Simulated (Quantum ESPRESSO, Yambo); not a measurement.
Planning a run of Yambo 5.3.0 on GaN (honeycomb monolayer). The input:

```
HF_and_locXC
gw0
dyson
cohsex
em1s
rim_cut
rim_w
RandQpts= 3000000
RandGvec= 100 RL
CUTGeo= "slab z"
RandGvecW= 9 RL
EXXRLvcs= 104 Ry
VXCRLvcs= 416 Ry
Chimod= "HARTREE"
% BndsRnXs
 1 | 165 |
%
NGsBlkXs= 13 Ry
% LongDrXs
 1 | 1 | 0 |
%
% GbndRnge
 1 | 165 |
%
DysSolver= "n"
ExtendOut
% QPkrange
 12 | 12 | 12 | 15 |
 1 | 1 | 12 | 15 |
%
```

```sh
OMP_NUM_THREADS=1 mpirun -n 8 yambo -F gw4.in -J gw4 -C gw4 > gw4.log
```

The stored states that it reads are on a 9×9×1 mesh. The cell holds 2 atoms: 1 Ga and 1 N. Its edges and angles: a = 3.214 Å, b = 3.214 Å, c = 14.000 Å, α = 90.0°, β = 90.0°, γ = 120.0°. Vacuum lies along c.

Question: Estimate wall time and host memory on 8 MPI ranks of Arm Neoverse V2, shared host.

It took 10 min; on shared hardware allow 5 min to 20 min. Peak host memory was 7.2 GiB.

The screening grows as filled bands × empty bands × pairs of k points, times the square of the screening basis for the matrix.

[Paths, hosts, dates, memory and timing lines, banners, echoed tables and standing remarks are left out of the program output.]

[Logs are printed without paths, hosts, clocks, repeated set-up lines and the standing remarks that a program may print on its own settings, such as how far it seeks lower states.]

[Runs of the session that timed out or met a known fault of the program may be left out.]

[Hosts, paths, dates, database ids (printed as entryN), source tags and the programs' standing remarks are cut or masked in the printed files.]

[This study's Quantum ESPRESSO runs used version 7.5.]
